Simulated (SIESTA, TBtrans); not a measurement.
# Transport through 5 atomic layers of Ge(001), Ge-terminated, between Au(100) leads (relaxed at zero bias, lead layers held), part 2 of 2

Which level of theory is enough for the transmission of 5 atomic layers of Ge(001), Ge-terminated, between Au(100) leads (relaxed at zero bias, lead layers held)? The current runs along the third cell vector; the first and last atoms are layers of the leads.

SIESTA 5.4.2 and TBtrans 5.4.2; PBE, numerical atomic orbitals (DZP), PseudoDojo norm-conserving files converted to PSML; other levels are named step by step (the session's first sound run).

So far, conductance (G₀): step 5 (transmission at zero bias, case PBE, DZP, periodic) 0.624. Also open channels of the lead: step 5 1.92.

### 6. The junction at zero bias, case basis SZP

This step: PBE, numerical atomic orbitals (SZP), PseudoDojo norm-conserving files converted to PSML; periodic run of the junction (SIESTA 5.4.2).

Changed here: basis SZP. A smaller basis is cheaper as a rule and a larger one more complete; the conductance shows what that is worth. The electrode was run again at this level first.

File DEV.fdf:

```
SystemLabel DEV
NumberOfAtoms 31
NumberOfSpecies 2
%block ChemicalSpeciesLabel
  1 79 Au
  2 32 Ge
%endblock ChemicalSpeciesLabel
LatticeConstant 1.0 Ang
%block LatticeVectors
  4.170000 0.000000 0.000000
  0.000000 4.170000 0.000000
  0.000000 0.000000 33.895206
%endblock LatticeVectors
AtomicCoordinatesFormat Ang
%block AtomicCoordinatesAndAtomicSpecies
  0.000000 0.000000 1.042500 1
  2.085000 2.085000 1.042500 1
  2.085000 0.000000 3.127500 1
  0.000000 2.085000 3.127500 1
  0.000000 0.000000 5.212500 1
  2.085000 2.085000 5.212500 1
  2.085000 0.000000 7.297500 1
  0.000000 2.085000 7.297500 1
  0.000000 0.000000 9.327033 1
  2.085000 2.085000 9.306190 1
  2.085000 -0.000000 11.242937 1
  0.000000 2.085000 11.523437 1
  0.000001 -0.000000 13.053064 2
  2.085000 0.000000 14.498871 2
  2.085000 2.085000 15.904461 2
  -0.000000 2.085000 17.309214 2
  0.000000 -0.000001 18.759208 2
  2.085000 -0.000000 20.292375 1
  -0.000000 2.085000 20.581084 1
  0.000000 -0.000000 22.507611 1
  2.085000 2.085000 22.533614 1
  2.085000 0.000000 24.559037 1
  -0.000000 2.085000 24.563464 1
  0.000000 0.000000 26.597706 1
  2.085000 2.085000 26.597706 1
  2.085000 0.000000 28.682706 1
  0.000000 2.085000 28.682706 1
  0.000000 0.000000 30.767706 1
  2.085000 2.085000 30.767706 1
  2.085000 0.000000 32.852706 1
  0.000000 2.085000 32.852706 1
%endblock AtomicCoordinatesAndAtomicSpecies
XC.Functional GGA
XC.Authors PBE
PAO.BasisSize SZP
PAO.EnergyShift 0.01 Ry
PAO.SplitNorm 0.15
Mesh.Cutoff 300 Ry
ElectronicTemperature 300 K
Spin non-polarized
MaxSCFIterations 200
SCF.MustConverge true
SCF.DM.Tolerance 0.0001
SCF.H.Tolerance 0.001 eV
SCF.Mixer.Method Pulay
SCF.Mixer.Weight 0.05
SCF.Mixer.History 10
WriteMullikenPop 1
%block kgrid.MonkhorstPack
  6 0 0 0.0
  0 6 0 0.0
  0 0 2 0.0
%endblock kgrid.MonkhorstPack
%block TS.Elecs
  Left
  Right
%endblock TS.Elecs
%block TS.Elec.Left
  HS ELEC.TSHS
  DM-init bulk
  chemical-potential Left
  semi-inf-direction -A3
  electrode-position 1
  bulk true
  Eta 0.0001 eV
  Out-of-core true
  tbt.Out-of-core false
%endblock TS.Elec.Left
%block TS.Elec.Right
  HS ELEC.TSHS
  DM-init bulk
  chemical-potential Right
  semi-inf-direction +A3
  electrode-position end -1
  bulk true
  Eta 0.0001 eV
  Out-of-core true
  tbt.Out-of-core false
%endblock TS.Elec.Right
%block TS.ChemPots
  Left
  Right
%endblock TS.ChemPots
%block TS.ChemPot.Left
  mu V/2
  contour.eq
    begin
      C-Left
      T-Left
    end
%endblock TS.ChemPot.Left
%block TS.Contour.C-Left
  part circle
  from -130.0 eV + V/2 to -10 kT + V/2
  points 40
  method g-legendre
%endblock TS.Contour.C-Left
%block TS.Contour.T-Left
  part tail
  from prev to inf
  points 10
  method g-fermi
%endblock TS.Contour.T-Left
%block TS.ChemPot.Right
  mu -V/2
  contour.eq
    begin
      C-Right
      T-Right
    end
%endblock TS.ChemPot.Right
%block TS.Contour.C-Right
  part circle
  from -130.0 eV - V/2 to -10 kT - V/2
  points 40
  method g-legendre
%endblock TS.Contour.C-Right
%block TS.Contour.T-Right
  part tail
  from prev to inf
  points 10
  method g-fermi
%endblock TS.Contour.T-Right
TS.Elecs.Neglect.Principal true
TS.Contours.Eq.Pole 2.5 eV
%block TS.Contours.nEq
  neq
%endblock TS.Contours.nEq
%block TS.Contour.nEq.neq
  part line
  from -|V|/2 - 5 kT to |V|/2 + 5 kT
  delta 0.02 eV
  method mid-rule
%endblock TS.Contour.nEq.neq
Diag.ParallelOverK true
SaveElectrostaticPotential true
DM.UseSaveDM true
SolutionMethod diagon
TS.HS.Save true
```

Command:

```bash
$ OMP_NUM_THREADS=1 mpirun -n 4 siesta DEV.fdf > szp.scf0.out
```

Wall time 1.9 min (4 MPI ranks of Arm Neoverse V1, shared host); peak memory 1.1 GiB.

Numbers from this step:

```
free energy  : -116951.6357 eV
Fermi energy : -1.940 eV
orbitals     : 408
lead step    : -0.03196 eV
```

Counted from each run's Fermi level, the end layer's on-site energies lie 0.032 eV from those of the bulk electrode, a small step on average. The largest force on an atom between the electrode layers is 0.57 eV/Å.

### 7. Transmission at zero bias, case basis SZP

This step: PBE, numerical atomic orbitals (SZP), PseudoDojo norm-conserving files converted to PSML; Hamiltonian of the periodic cell between leads' self-energies (TBtrans 5.4.2).

File TBT.fdf:

```
TS.Voltage 0 eV
TBT.HS DEV.TSHS
%block TBT.k
  12 0 0 0.0
  0 12 0 0.0
  0 0 1 0.0
%endblock TBT.k
%block TBT.Contour.line
  from -1.02 eV to 1.02 eV
  delta 0.04 eV
  method mid-rule
%endblock TBT.Contour.line
TBT.T.Bulk true
TBT.DOS.Gf true
TBT.T.Eig 0
TBT.Elecs.Eta 0.0001 eV
%include DEV.fdf
```

Command:

```bash
$ OMP_NUM_THREADS=1 mpirun -n 4 tbtrans TBT.fdf > szp.tbt0.out
```

The job ended after 2.1 min (4 MPI ranks; peak memory 0.19 GiB).

This step gave:

```
transmission at the Fermi level : 0.6193
open channels of the lead       : 1.868
conductance                     : 0.6210 G₀
conductance per area            : 2.77e14 S/m²
```

One spin. The transmission by energy, zero at the Fermi level:

```
energy (eV)  transmission
     -1.000         0.582
     -0.960         0.576
     -0.880         0.565
     -0.840         0.530
     -0.800         0.503
     -0.720         0.516
     -0.680         0.537
     -0.640         0.556
     -0.560         0.588
     -0.520         0.599
     -0.440         0.626
     -0.400         0.647
     -0.360         0.649
     -0.320         0.658
     -0.280         0.650
     -0.240         0.630
     -0.200         0.613
     -0.120         0.616
     -0.080         0.620
     -0.040         0.620
      0.000         0.619
      0.040         0.621
      0.080         0.628
      0.120         0.643
      0.200         0.658
      0.240         0.671
      0.280         0.682
      0.360         0.665
      0.400         0.662
      0.440         0.672
      0.520         0.703
      0.560         0.706
      0.640         0.721
      0.680         0.725
      0.720         0.727
      0.800         0.737
      0.840         0.743
      0.880         0.745
      0.960         0.708
      1.000         0.687
```

The conductance is 0.621 G0, within 0.5 % of that of the case PBE, DZP, periodic. Per area that is a resistance of 0.00361 Ω µm², or 2.42 fΩ m² once the contact resistance of the lead's 1.885 channels (thermal mean) is taken off.

### 8. The ladder of levels

This step: transmission of one junction over levels of basis, functional and code, with cost (SIESTA post-processed).

The levels are set side by side. They share one geometry, unless a row names other leads, so they differ by the settings that each row names.

Times from shared hosts. Ladder, by row:

```
             level  program  T at E_F, sum over listed spins  conductance (G0)  r.m.s. of T(E) from the first row  core-minutes, all zero-bias steps
PBE, DZP, periodic  TBtrans                           0.6246             0.624                                  0                              45.82
         basis SZP  TBtrans                           0.6193             0.621                            0.01777                               16.3
```

1e-10 stands for smaller values and for energies where a level's lead has no channel. Transmission against energy, zero at the Fermi level:

```
energy (eV)  PBE, DZP, periodic  basis SZP
     -1.000               0.605      0.582
     -0.920               0.580      0.581
     -0.800               0.543      0.503
     -0.720               0.510      0.516
     -0.600               0.570      0.574
     -0.520               0.606      0.599
     -0.440               0.618      0.626
     -0.320               0.643      0.658
     -0.280               0.661      0.650
     -0.240               0.643      0.630
     -0.160               0.601      0.596
     -0.040               0.623      0.620
      0.000               0.625      0.619
      0.040               0.625      0.621
      0.160               0.654      0.650
      0.240               0.677      0.671
      0.320               0.694      0.682
      0.440               0.674      0.672
      0.520               0.689      0.703
      0.600               0.731      0.715
      0.720               0.750      0.727
      0.800               0.773      0.737
      0.920               0.763      0.727
      1.000               0.713      0.687
```

### 9. Summary of results

```json
{
 "conductance, PBE, DZP, periodic": "0.624 G₀",
 "conductance, basis SZP": "0.621 G₀",
 "largest force component left on a free atom in the relaxation shown, at its settings": "0.0816 eV/Å"
}
```

**Reading.** The conductance is 0.624 G0 by PBE, DZP, periodic and spans 0.621 (basis SZP) to 0.624 G0 (PBE, DZP, periodic) over the 2 levels of the ladder counted here; side tests aren't counted. So the choice hardly matters here. In the case PBE, DZP, periodic the junction passes 33 % of what the lead's channels allow. Among rungs that give a conductance the cost spans 16 to 46 core-minutes on shared hosts, where costs within about 30 % count as alike and the number of cycles enters too; among the ladder's rungs the cheapest within 10 % of the conductance by PBE, DZP, periodic is basis SZP, a match at the Fermi level that need not hold over the whole curve. The transverse mesh and the energy step were not refined, so the conductance is not shown to be converged. The film is strained to the lead's lattice, with one termination and registry. Spin-orbit coupling is left out. Of the session's 8 records, 1 is not shown: repeated electrode runs and relaxations, cycles of the same form as earlier ones, some side tests of settings, or summaries that rest on unsound runs.

[Logs are printed without paths, hosts, clocks, repeated set-up lines and the standing remarks that a program may print on its own settings, such as how far it seeks lower states.]

[Hosts, paths, dates, database ids (printed as entryN), source tags and the programs' standing remarks are cut or masked in the printed files.]
